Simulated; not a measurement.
# CN on Ni(110): change of the work function, part 2 of 5

Aim: the work function of Ni(110) at several coverages of CN (longbridge site), and the dipole that each adsorbate carries.

Plane-wave DFT, PBE, built-in PAW (the session's first sound run).

So far, work function, upper face (eV): step 2 (the clean slab) 4.57.

In doubt: Bader basins on short bonds can need a finer grid, which would bear on Bader charges.

### 3. Adsorbate added, k-mesh 5×6×1, coverage 0.25 ML

System of this step: CN/Ni(110). The cell holds 22 atoms: 20 Ni, 1 C and 1 N. Its edges and angles: a = 7.040 Å, b = 4.978 Å, c = 24.991 Å, α = 90.0°, β = 90.0°, γ = 90.0°. Vacuum lies along c.

The clean slab as it ended is repeated in the plane and the adsorbate is set on one face; the cell's size fixes the coverage, and the k-mesh shrinks with it to keep the sampling density about even. Adsorbate and upper layers relax, since the dipole depends on the height.

File input.yaml:

```yaml
crystal:
  lattice:
    - [7.04, 0.0, 0.0]
    - [0.0, 4.9780317396, 0.0]
    - [0.0, 0.0, 24.9914171337]
  atoms:
    - { symbol: Ni, position: [0.0, 0.0, 0.3601236357], spin: 0.8 }
    - { symbol: Ni, position: [0.25, 0.25, 0.4099210492], spin: 0.69 }
    - { symbol: Ni, position: [0.0, 0.0, 0.4584252565], spin: 0.72 }
    - { symbol: Ni, position: [0.25, 0.25, 0.5109227402], spin: 0.69 }
    - { symbol: Ni, position: [0.0, 0.0, 0.5546492099], spin: 0.8 }
    - { symbol: Ni, position: [0.0, 0.5, 0.3601236357], spin: 0.8 }
    - { symbol: Ni, position: [0.25, 0.75, 0.4099210492], spin: 0.69 }
    - { symbol: Ni, position: [0.0, 0.5, 0.4584252565], spin: 0.72 }
    - { symbol: Ni, position: [0.25, 0.75, 0.5109227402], spin: 0.69 }
    - { symbol: Ni, position: [0.0, 0.5, 0.5546492099], spin: 0.8 }
    - { symbol: Ni, position: [0.5, 0.0, 0.3601236357], spin: 0.8 }
    - { symbol: Ni, position: [0.75, 0.25, 0.4099210492], spin: 0.69 }
    - { symbol: Ni, position: [0.5, 0.0, 0.4584252565], spin: 0.72 }
    - { symbol: Ni, position: [0.75, 0.25, 0.5109227402], spin: 0.69 }
    - { symbol: Ni, position: [0.5, 0.0, 0.5546492099], spin: 0.8 }
    - { symbol: Ni, position: [0.5, 0.5, 0.3601236357], spin: 0.8 }
    - { symbol: Ni, position: [0.75, 0.75, 0.4099210492], spin: 0.69 }
    - { symbol: Ni, position: [0.5, 0.5, 0.4584252565], spin: 0.72 }
    - { symbol: Ni, position: [0.75, 0.75, 0.5109227402], spin: 0.69 }
    - { symbol: Ni, position: [0.5, 0.5, 0.5546492099], spin: 0.8 }
    - { symbol: C, position: [0.25, 0.0, 0.5926601543] }
    - { symbol: "N", position: [0.25, 0.0, 0.6398763643] }
magnetization:
  spin_polarized: true
kpoints:
  mp_grid: { grid: [5, 6, 1] }
hamiltonian:
  xc: pbe
scf:
  occupations: { method: fermi_dirac, width: 0.1 }
  convergence: { dr2_threshold: 1.0e-08 }
efield:
  axis: 3
  dipole_correction: true
  ramp_position: 0.97
  ramp_width: 0.06
relax:
  f_tol: 0.02
  max_steps: 60
  constraints: [{ sites: [0, 1, 5, 6, 10, 11, 15, 16] }]
output:
  bader: true
  dos: { projected: true, e_range: [-8, 4] }
  write_potential: true
  write_density: true
  volumetric_format: npy
  elf: true
```

Started as:

```
$ dft run input.yaml --threads 4 --pin off --max-ram 12288MiB --backend cpu --events-out ev --progress --plain --runs-dir out
```

Numbers of over 12 decimals in the logs are rounded to 6 here.

The program printed:

```text
[...]
Crystal: 22 atoms, lattice volume = 875.833 Å³
Basis set: ecut = 420 eV, 17129 PW (Γ), exchange–correlation on 96×72×360 points (8 copies of the dense FFT grid, shifted against one another)
Bands: 231, of which v1, the nominal top of the filled ones, is band 185 counted from 1 (184 counted from 0)
Symmetry: 4 space group operations
k-points: 12 of 30
[...]
Starting moments: Σ|m| = 14.8 μB on 20 of 22 sites
[...]
SCF iter   1: F=—  HF=-117401.570016 eV  |F-HF|=—  |Δ(HF+E_count)|=         —  Δρ=2.68e-2 (↑1.82e-2 ↓2.68e-2)  dr2=2.43e1  dr2_m=1.43e0  M=15.695 μB ∫|m|=16.511 μB  β_m=1.00  ethr=3.10e-3  p=-0.000 e·Å  D=-1.42e-7 V/Å  ΔV_dip=0.00 eV  dr2_dipole=1.67e0  V_vac-E_F(+/−)=7.15/7.15 eV  ⟨swp⟩=11.3  Hψ=30202  notcnv=0  defer=339
[...]
SCF iter  18: F=-117418.991464 eV  HF=-117418.991464 eV  |F-HF|=3.17e-9  |Δ(HF+E_count)|=   1.57e-9  Δρ=3.28e-7 (↑1.32e-7 ↓3.28e-7)  dr2=2.91e-9  dr2_m=1.43e-10  M=13.603 μB ∫|m|=15.348 μB  ethr=1.96e-12  p=-0.322 e·Å  D=-6.66e-2 V/Å  ΔV_dip=1.66 eV  dr2_dipole=4.45e-10  V_vac-E_F(+/−)=6.15/4.49 eV  ⟨swp⟩=16.1  Hψ=45818  notcnv=0
SCF 1 converged in 18 iterations: F = -117418.991464 eV  dr2 = 2.91e-9
[...]
relax step   1: F+E_penalty+E_count = -117418.99146357 eV  Δ(F+E_penalty+E_count) = +0.000e0 eV  max|allowed force component| = 1.971e0 eV/Å  Δτ_max = 0.0000 Å  (18 SCF iters, accepted)
[...]
SCF iter  13: F=-117419.023829 eV  HF=-117419.023829 eV  |F-HF|=4.76e-9  |Δ(HF+E_count)|=   3.55e-9  Δρ=2.33e-7 (↑9.46e-8 ↓2.33e-7)  dr2=6.87e-10  dr2_m=9.61e-11  M=13.592 μB ∫|m|=15.337 μB  ethr=1.00e-12  p=-0.322 e·Å  D=-6.66e-2 V/Å  ΔV_dip=1.66 eV  dr2_dipole=5.18e-12  V_vac-E_F(+/−)=6.15/4.49 eV  ⟨swp⟩=10.8  Hψ=37339  notcnv=0
SCF 2 converged in 13 iterations: F = -117419.023829 eV  dr2 = 6.87e-10
[...]
relax step   2: F+E_penalty+E_count = -117419.02382941 eV  Δ(F+E_penalty+E_count) = -3.237e-2 eV  max|allowed force component| = 6.699e-1 eV/Å  Δτ_max = 0.0159 Å  (13 SCF iters, accepted)
SCF iter   1: F=—  HF=-117419.080549 eV  |F-HF|=—  |Δ(HF+E_count)|=         —  Δρ=2.49e-3 (↑2.49e-3 ↓2.46e-3)  dr2=1.17e-1  dr2_m=4.58e-3  M=13.576 μB ∫|m|=15.314 μB  β_m=1.00  ethr=6.38e-4  p=-0.322 e·Å  D=-6.66e-2 V/Å  ΔV_dip=1.66 eV  dr2_dipole=5.81e-3  V_vac-E_F(+/−)=6.14/4.48 eV  ⟨swp⟩=4.0  Hψ=11365  notcnv=0  defer=590
[...]
SCF iter  14: F=-117419.059861 eV  HF=-117419.059861 eV  |F-HF|=4.26e-9  |Δ(HF+E_count)|=   8.03e-9  Δρ=6.18e-7 (↑1.52e-7 ↓6.18e-7)  dr2=8.11e-9  dr2_m=4.83e-10  M=13.549 μB ∫|m|=15.286 μB  ethr=1.00e-12  p=-0.314 e·Å  D=-6.49e-2 V/Å  ΔV_dip=1.62 eV  dr2_dipole=1.09e-9  V_vac-E_F(+/−)=6.11/4.49 eV  ⟨swp⟩=11.3  Hψ=40112  notcnv=0
SCF 3 converged in 14 iterations: F = -117419.059861 eV  dr2 = 8.11e-9
relax step   3: F+E_penalty+E_count = -117419.05986128 eV  Δ(F+E_penalty+E_count) = -3.603e-2 eV  max|allowed force component| = 3.350e-1 eV/Å  Δτ_max = 0.0622 Å  (14 SCF iters, accepted)
[...]
relax step   4: F+E_penalty+E_count = -117419.09451038 eV  Δ(F+E_penalty+E_count) = -3.465e-2 eV  max|allowed force component| = 6.196e-1 eV/Å  Δτ_max = 0.0899 Å  (14 SCF iters, accepted)
[...]
relax step   5: F+E_penalty+E_count = -117419.15070859 eV  Δ(F+E_penalty+E_count) = -5.620e-2 eV  max|allowed force component| = 3.753e-2 eV/Å  Δτ_max = 0.1481 Å  (14 SCF iters, accepted)
SCF iter   1: F=—  HF=-117419.151059 eV  |F-HF|=—  |Δ(HF+E_count)|=         —  Δρ=3.19e-4 (↑2.65e-4 ↓3.19e-4)  dr2=1.25e-3  dr2_m=1.31e-4  M=13.448 μB ∫|m|=15.149 μB  β_m=1.00  ethr=5.08e-6  p=-0.273 e·Å  D=-5.65e-2 V/Å  ΔV_dip=1.41 eV  dr2_dipole=9.74e-6  V_vac-E_F(+/−)=5.91/4.50 eV  ⟨swp⟩=2.6  Hψ=9674  notcnv=0  defer=590
[...]
SCF iter  11: F=-117419.151115 eV  HF=-117419.151115 eV  |F-HF|=1.54e-9  |Δ(HF+E_count)|=   6.32e-9  Δρ=5.88e-7 (↑1.43e-7 ↓5.88e-7)  dr2=6.01e-9  dr2_m=4.80e-10  M=13.448 μB ∫|m|=15.149 μB  ethr=2.22e-12  p=-0.272 e·Å  D=-5.63e-2 V/Å  ΔV_dip=1.41 eV  dr2_dipole=3.24e-10  V_vac-E_F(+/−)=5.91/4.50 eV  ⟨swp⟩=10.6  Hψ=38882  notcnv=0
SCF 6 converged in 11 iterations: F = -117419.151115 eV  dr2 = 6.01e-9
relax step   6: F+E_penalty+E_count = -117419.15111467 eV  Δ(F+E_penalty+E_count) = -4.061e-4 eV  max|allowed force component| = 1.475e-2 eV/Å  Δτ_max = 0.0060 Å  (11 SCF iters, accepted)
NSCF: frozen V_eff on 12 k-points
[...]
SCF converged after 11 iterations
Magnetization: 13.4476 μB (191.2238 up, 177.7762 down)
Absolute magnetization: 15.1633 μB (∫|ρ↑−ρ↓|, with the PAW one-centre terms)
[...]
Per-site moments (μB) at R_I (Å): [(0.811332, 1.014182), (0.684840, 1.010006), (0.718694, 1.014182), (0.500004, 0.849208), (0.588952, 0.819008), (0.793629, 1.017266), (0.684840, 1.010006), (0.723096, 0.994574), (0.500004, 0.849208), (0.796139, 0.981367), (0.811332, 1.014182), (0.713441, 1.007274), (0.718694, 1.014182), (0.676215, 0.981367), (0.588952, 0.819008), (0.793629, 1.017266), (0.713441, 1.007274), (0.723096, 0.994574), (0.676215, 0.981367), (0.796139, 0.981367), (0.00123966, 0.500749), (-0.00670003, 0.500749)]
Free energy (F): -117419.151115 eV
[...]
Internal energy: -117417.939639 eV  (E = F + TS)
E sigma→0 (E₀):  -117418.545377 eV
Entropy (-TS):   -1.211476 eV (-55.067 meV/atom)
Fermi energy:    0.881423 eV
Dipole field:    D = -0.056273 V/Å  (p = -0.272370 e·Å, saw-weighted, corrected)
Work function:   Φ+ = 5.9054 eV   Φ− = 4.4991 eV
[...]
--- Forces (eV/Å), atoms counted from 1 ---
  atom   1  Ni    -0.01256849     0.00000000     0.59321234
  atom   2  Ni     0.00000000    -0.03357286    -0.50984286
  atom   3  Ni     0.00061014     0.00000000    -0.00116920
  atom   4  Ni     0.00000000     0.00419752     0.00562160
  atom   5  Ni     0.00528758     0.00000000     0.00718069
  atom   6  Ni    -0.01892046     0.00000000     0.59481802
  atom   7  Ni     0.00000000     0.03357286    -0.50984286
  atom   8  Ni     0.00067070     0.00000000     0.00092361
  atom   9  Ni     0.00000000    -0.00419752     0.00562160
  atom  10  Ni    -0.00176362     0.00000000    -0.01475373
  atom  11  Ni     0.01256849     0.00000000     0.59321234
  atom  12  Ni     0.00000000     0.03661255    -0.67781490
  atom  13  Ni    -0.00061014     0.00000000    -0.00116920
  atom  14  Ni     0.00000000     0.00358430     0.00430693
  atom  15  Ni    -0.00528758     0.00000000     0.00718069
  atom  16  Ni     0.01892046     0.00000000     0.59481802
  atom  17  Ni     0.00000000    -0.03661255    -0.67781490
  atom  18  Ni    -0.00067070     0.00000000     0.00092361
  atom  19  Ni     0.00000000    -0.00358430     0.00430693
  atom  20  Ni     0.00176362     0.00000000    -0.01475373
  atom  21  C      0.00000000     0.00000000    -0.00308474
  atom  22  N      0.00000000     0.00000000    -0.00186201
  max |Σ_I F_I| component: 1.83e-5 eV/Å
--- Band table (eV; the first three rows and the last of 24) ---
  k-point 0 ↑: bands = [... 181 lower, 0.2677, 0.2821, 0.3103, 0.3221, 0.3224, 0.3378, 0.3581, 0.3777, ... 42 higher]
  k-point 1 ↑: bands = [... 181 lower, 0.2222, 0.2265, 0.2552, 0.2667, 0.3007, 0.3588, 0.3753, 0.4038, ... 42 higher]
  k-point 2 ↑: bands = [... 181 lower, 0.1257, 0.1717, 0.2146, 0.2212, 0.3257, 0.3412, 0.3787, 0.4092, ... 42 higher]
  k-point 11 ↓: bands = [... 181 lower, 0.9111, 0.9621, 1.0180, 1.0199, 1.0339, 1.1039, 1.1122, 1.1174, ... 42 higher]
--- Relaxed structure (6 steps of the walk, 6 accepted, 0 SCFs on fresh bases) ---
  F+E_penalty+E_count = -117419.15111467 eV   max|allowed force component| = 1.475e-2 eV/Å
  atoms:
    - { symbol: Ni, position: [0.0, 0.0, 0.360124] }
    - { symbol: Ni, position: [0.250000, 0.250000, 0.4099210492] }
    - { symbol: Ni, position: [0.0020264, 0.0, 0.458501] }
    - { symbol: Ni, position: [0.250000, 0.250307, 0.514262] }
    - { symbol: Ni, position: [-0.020072, 0.0, 0.556949] }
    - { symbol: Ni, position: [0.0, 0.500000, 0.360124] }
    - { symbol: Ni, position: [0.250000, 0.75, 0.4099210492] }
    - { symbol: Ni, position: [0.00582646, 0.500000, 0.458788] }
    - { symbol: Ni, position: [0.250000, 0.749693, 0.514262] }
    - { symbol: Ni, position: [-0.015592, 0.500000, 0.555076] }
    - { symbol: Ni, position: [0.500000, 0.0, 0.360124] }
    - { symbol: Ni, position: [0.75, 0.250000, 0.4099210492] }
    - { symbol: Ni, position: [0.497974, 0.0, 0.458501] }
    - { symbol: Ni, position: [0.75, 0.251464, 0.507629] }
    - { symbol: Ni, position: [0.520072, 0.0, 0.556949] }
    - { symbol: Ni, position: [0.500000, 0.500000, 0.360124] }
    - { symbol: Ni, position: [0.75, 0.75, 0.4099210492] }
    - { symbol: Ni, position: [0.494174, 0.500000, 0.458788] }
    - { symbol: Ni, position: [0.75, 0.748536, 0.507629] }
    - { symbol: Ni, position: [0.515592, 0.500000, 0.555076] }
    - { symbol: C, position: [0.250000, 0.0, 0.579835] }
    - { symbol: N, position: [0.250000, 0.0, 0.628409] }
--- Bader charges: 22 sites ---
  site symbol  charge [e]  shift [e]    m [muB]
     0     Ni      0.0100     0.0002     0.8012
     1     Ni     -0.0280     0.0003     0.6403
     2     Ni      0.0254     0.0000     0.6816
     3     Ni      0.1150     0.0001     0.4688
     4     Ni      0.1581     0.0006     0.5844
     5     Ni      0.0083     0.0003     0.7806
     6     Ni     -0.0281     0.0003     0.6403
     7     Ni      0.0230     0.0000     0.6854
     8     Ni      0.1150     0.0001     0.4688
     9     Ni      0.0952     0.0001     0.7905
    10     Ni      0.0100     0.0002     0.8012
    11     Ni     -0.0168     0.0003     0.6682
    12     Ni      0.0253     0.0000     0.6816
    13     Ni     -0.0406     0.0000     0.6369
    14     Ni      0.1581     0.0006     0.5844
    15     Ni      0.0083     0.0003     0.7806
    16     Ni     -0.0168     0.0003     0.6682
    17     Ni      0.0230     0.0000     0.6854
    18     Ni     -0.0406     0.0000     0.6369
    19     Ni      0.0952     0.0001     0.7905
    20      C      0.3498     0.0083    -0.0119
    21      N     -1.0487     0.0070    -0.0164
  estimated error of the sums over rays = 4.7e-4 e
```

Elapsed: 34 min, on 4 threads of Arm Neoverse V1, shared host; peak memory 6.6 GiB; 2.2 h of CPU time.

Step by step:

```csv
step,energy less that of the first step (eV),largest force component (eV/Å)
1,0.0000,1.9707
2,-0.0324,0.6699
3,-0.0684,0.3350
4,-0.1030,0.6196
5,-0.1592,0.0375
6,-0.1597,0.0148
```

The run keeps the 4 symmetry operations that it works with, so distortions that break them were not tested.

The atoms that moved most (Å):

| atom | dx | dy | dz | length |
| --- | --- | --- | --- | --- |
| C21 | 0.000 | 0.000 | -0.321 | 0.321 |
| N22 | 0.000 | 0.000 | -0.287 | 0.287 |
| Ni5 | -0.141 | 0.000 | 0.057 | 0.153 |
| Ni15 | 0.141 | 0.000 | 0.057 | 0.153 |
| Ni10 | -0.110 | 0.000 | 0.011 | 0.110 |
| Ni20 | 0.110 | 0.000 | 0.011 | 0.110 |
| Ni9 | 0.000 | -0.002 | 0.083 | 0.083 |
| Ni4 | 0.000 | 0.002 | 0.083 | 0.083 |

Final coordinates:

```
Ni C N
1.0
     7.04000    0.00000    0.00000
     0.00000    4.97803    0.00000
     0.00000    0.00000   24.99142
Ni C N
20 1 1
Direct
  0.00000 0.00000 0.36012
  0.25000 0.25000 0.40992
  0.00203 0.00000 0.45850
  0.25000 0.25031 0.51426
  0.97993 0.00000 0.55695
  0.00000 0.50000 0.36012
  0.25000 0.75000 0.40992
  0.00583 0.50000 0.45879
  0.25000 0.74969 0.51426
  0.98441 0.50000 0.55508
  0.50000 0.00000 0.36012
  0.75000 0.25000 0.40992
  0.49797 0.00000 0.45850
  0.75000 0.25146 0.50763
  0.52007 0.00000 0.55695
  0.50000 0.50000 0.36012
  0.75000 0.75000 0.40992
  0.49417 0.50000 0.45879
  0.75000 0.74854 0.50763
  0.51559 0.50000 0.55508
  0.25000 0.00000 0.57984
  0.25000 0.00000 0.62841
```

This step gave:

| Quantity | Value |
| --- | --- |
| energy at zero smearing | -117418.5454 eV |
| total moment | 13.45 μB |
| work function, upper face | 5.905 eV |
| work function, lower face | 4.499 eV |
| dipole along the normal | -0.2724 e·Å |
| step between the vacuum levels | 1.406 eV |

Running mean over 1.245 Å of the planar mean; the ramp of the sawtooth is left out. Electron's electrostatic potential energy less the Fermi level against z:

```
z (Å)  electron's electrostatic potential energy less the Fermi level (eV)
    4                                                                 4.50
    5                                                                 4.50
    6                                                                 4.48
    7                                                                 4.24
    8                                                                0.852
    9                                                                -8.97
   10                                                                -10.3
   11                                                                -10.7
   12                                                                -9.74
   13                                                                -11.2
   14                                                                -10.3
   15                                                               0.0873
   16                                                                 3.76
   17                                                                 5.75
   18                                                                 5.90
   19                                                                 5.91
   20                                                                 5.91
   21                                                                 5.91
```

The density of states has structure finer than the step of the table below, so its rows give means over 0.5 eV, whole bins alone (the curve runs from -8 to 1.98 eV). Peaks (eV: height): total -2.26: 72.8, -2.17: 68.2, -2.02: 65.1, -1.53: 81.9, -1.41: 67.4, -0.72: 85.3, -0.66: 87.8; up -2.26: 45.1, -2.17: 49.0, -2.05: 36.8, -1.53: 50.3, -1.32: 39.5, -0.72: 59.6, -0.66: 55.8; down -2.53: 35.1, -1.50: 43.4, -1.41: 37.6, -0.51: 35.1, -0.33: 34.7, -0.12: 40.3, 0.21: 45.7.

Table of density of states by energy, zero at the Fermi level; means over each step; values in states/eV a cell:

| energy (eV) | total | up | down |
| --- | --- | --- | --- |
| -7.5 | 1.91 | 0.971 | 0.943 |
| -7.0 | 1.79 | 0.896 | 0.890 |
| -6.5 | 2.74 | 1.39 | 1.35 |
| -6.0 | 5.37 | 2.77 | 2.60 |
| -5.5 | 5.39 | 2.96 | 2.43 |
| -5.0 | 6.90 | 3.76 | 3.14 |
| -4.5 | 10.5 | 6.67 | 3.86 |
| -4.0 | 23.0 | 15.0 | 7.98 |
| -3.5 | 29.6 | 17.9 | 11.7 |
| -3.0 | 36.6 | 20.4 | 16.1 |
| -2.5 | 44.2 | 26.6 | 17.6 |
| -2.0 | 51.6 | 29.2 | 22.4 |
| -1.5 | 58.8 | 29.7 | 29.1 |
| -1.0 | 61.7 | 36.4 | 25.3 |
| -0.5 | 53.9 | 24.3 | 29.6 |
| 0.0 | 37.8 | 4.07 | 33.8 |
| 0.5 | 14.9 | 3.30 | 11.6 |
| 1.0 | 7.24 | 3.18 | 4.06 |
| 1.5 | 6.68 | 3.35 | 3.34 |

Projected DOS per atom over height of the atomic layer and energy from the Fermi level. Layers: Ni4 Ni4 Ni4 Ni4 Ni4 C N from below.

Values in states/eV, 22 rows by 7 columns, each cell a mean:
```
0.26 0.25 0.22 0.24 0.25 0.19 0.24
0.26 0.28 0.24 0.27 0.24 0.13 0.19
0.33 0.31 0.28 0.29 0.32 0.10 0.17
1.08 0.87 1.09 0.73 0.97 0.10 0.18
2.25 1.80 1.37 1.73 2.07 0.08 0.25
2.88 2.28 2.53 2.34 2.92 0.09 0.48
4.08 2.79 2.43 2.69 3.63 0.07 0.62
3.60 2.51 2.94 2.36 3.27 0.07 0.43
2.61 2.24 1.90 2.32 2.47 0.08 0.34
2.38 2.58 2.35 2.38 2.27 0.11 0.32
1.69 2.24 1.67 2.11 1.65 0.13 0.30
0.94 1.75 1.73 1.78 1.18 0.10 0.32
0.75 1.49 1.88 1.54 0.91 0.25 1.34
0.43 0.88 1.34 0.93 0.47 0.30 1.80
0.24 0.53 0.64 0.54 0.26 0.38 0.65
0.16 0.29 0.27 0.34 0.19 1.12 0.69
0.14 0.23 0.22 0.27 0.17 0.83 0.43
0.09 0.19 0.18 0.20 0.21 1.19 0.53
0.04 0.12 0.18 0.11 0.12 0.51 0.20
0.04 0.11 0.16 0.09 0.05 0.13 0.04
0.03 0.09 0.12 0.08 0.03 0.08 0.02
0.04 0.12 0.15 0.09 0.03 0.15 0.04
```
Columns: height of the atomic layer (Å) from 9 to 15.7 (not evenly spaced); rows upwards: energy from the Fermi level (eV) from -7.96 to 1.95.

Projected DOS per atom, spin up over height of the atomic layer and energy from the Fermi level. Layers: Ni4 Ni4 Ni4 Ni4 Ni4 C N from below.

Ten even steps from '_' (0.01 states/eV) to '@' (2.38 states/eV), each cell a mean:
```
______________
______________
______________
______________
______________
======++++____
@@##++##%%__..
@@==**==##____
**==--==++____
******++++____
++++--====____
::==----::____
..==++==::__::
..::--::..__==
__......____..
__________::..
__________..__
__________::..
__________..__
______________
______________
______________
```
Columns: height of the atomic layer (Å) from 9 to 15.7 (not evenly spaced); rows upwards: energy from the Fermi level (eV) from -7.96 to 1.95.

Projected DOS per atom, spin down over height of the atomic layer and energy from the Fermi level. Layers: Ni4 Ni4 Ni4 Ni4 Ni4 C N from below.

Ten even steps from '_' (0.01 states/eV) to '@' (2.05 states/eV), each cell a mean:
```
______________
______________
______________
==--==::--____
@@##++##@@____
@@++**++##__..
%%======##__..
****##****____
++++++++++____
==++--++==____
::==--==::____
..--====::____
..::--::..__--
__......____==
____________..
__________::..
__________..__
__________--..
__________..__
______________
______________
______________
```
Columns: height of the atomic layer (Å) from 9 to 15.7 (not evenly spaced); rows upwards: energy from the Fermi level (eV) from -7.96 to 1.95.

Site moment by atom:

```
atom  site moment (μB)
 Ni1             0.811
 Ni2             0.685
 Ni3             0.719
 Ni4             0.500
 Ni5             0.589
 Ni6             0.794
 Ni7             0.685
 Ni8             0.723
 Ni9             0.500
Ni10             0.796
Ni11             0.811
Ni12             0.713
Ni13             0.719
Ni14             0.676
Ni15             0.589
Ni16             0.794
Ni17             0.713
Ni18             0.723
Ni19             0.676
Ni20             0.796
 C21             0.001
 N22            -0.007
```

Spin density in the ca plane at fractional y = 0.000, with atoms of Ni and C and N within 0.2 Å of it.

Ten even steps from '0' (0.0 e/Å³) to '9' (2.2 e/Å³), each cell a mean:
```
00000014510001430000373000000000000000000000
00000000000000000000010000000000000000000000
00000000000000000000000000000000000000000000
00000000000000000000000000000000000000000000
00000000000000000000000000000000000000000000
00000000000000000000000000000000000000000000
00000000000000000000000000000000000000000000
00000000000000000000010000000000000000000000
00000015510001530000373000000000000000000000
00000018810003961000252000000000000000000000
00000001100000210000000000000000000000000000
00000000000000000000000000000000000000000000
00000000000000000000000000000000000000000000
00000000000000000000000000000000000000000000
00000000000000000000000000000000000000000000
00000000000000000000000000000000000000000000
00000000000000000000000000000000000000000000
00000002100000210000000000000000000000000000
00000028810003971000252000000000000000000000
```
Columns run along c (16.0 Å, from fractional 0.25 to 0.89 of the cell), rows up along a (7.0 Å). Atoms in or near the plane, at fractional coordinates: Ni at (0.36, 0.00), Ni at (0.46, 0.00), Ni at (0.56, 0.98), Ni at (0.36, 0.50), Ni at (0.46, 0.50), Ni at (0.56, 0.52), C at (0.58, 0.25), N at (0.63, 0.25).

[end of part 2 of 5]

[Logs are printed without paths, hosts, clocks, repeated set-up lines and the standing remarks that a program may print on its own settings, such as how far it seeks lower states.]

[Hosts, paths, dates, database ids (printed as entryN), source tags and the programs' standing remarks are cut or masked in the printed files.]

[Maps of the electrostatic potential energy from the program leave out the sawtooth potential of an applied field or a dipole correction, so their vacuum need not be flat; planar profiles and work functions include it.]
